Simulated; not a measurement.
Records of electronic-structure calculations.

```xyz
3
Lattice="3.660 0.000 0.000 -1.830 3.169 0.000 0.000 0.000 20.796" Properties=species:S:1:pos:R:3 subject="1T-MnCl2 monolayer in a perpendicular field" method="plane-wave DFT, PBE-D4, built-in PAW (and 1 further level or step)" program="unnamed code" settings_of_one_run="cutoff 420 eV, 18×18×1 k-mesh, smearing width 0.05 eV, collinear spin, 1 layers, stack 1T-MnCl2 monolayer, starting moments 0.12 4.37 0.12 μB" cost="8 runs, 4.6 min in all on 2 threads of Arm Neoverse V2, shared host (the runs of this entry)" notes="The run is spin-polarised, with a total moment of 5.00 μB a cell (absolute 5.00). The program’s warnings: stability check not made and xc potential rough in thin density. Semilocal functionals give gaps that are too small, and excitons are not included." gap_without_field="1.71 eV" ionisation_energy_upper_face="6.27 eV" electron_affinity_upper_face="4.56 eV" equivalent_conductor_thickness_atoms_held="4.00 Å"
Cl    1.830    1.056    9.000
Mn    0.000    0.000   10.398
Cl    0.000    2.113   11.796
```

[Logs are printed without paths, hosts, clocks, repeated set-up lines and the standing remarks that a program may print on its own settings, such as how far it seeks lower states.]

[Hosts, paths, dates, database ids (printed as entryN), source tags and the programs' standing remarks are cut or masked in the printed files.]

[Maps of the electrostatic potential energy from the program leave out the sawtooth potential of an applied field or a dipole correction, so their vacuum need not be flat; planar profiles and work functions include it.]
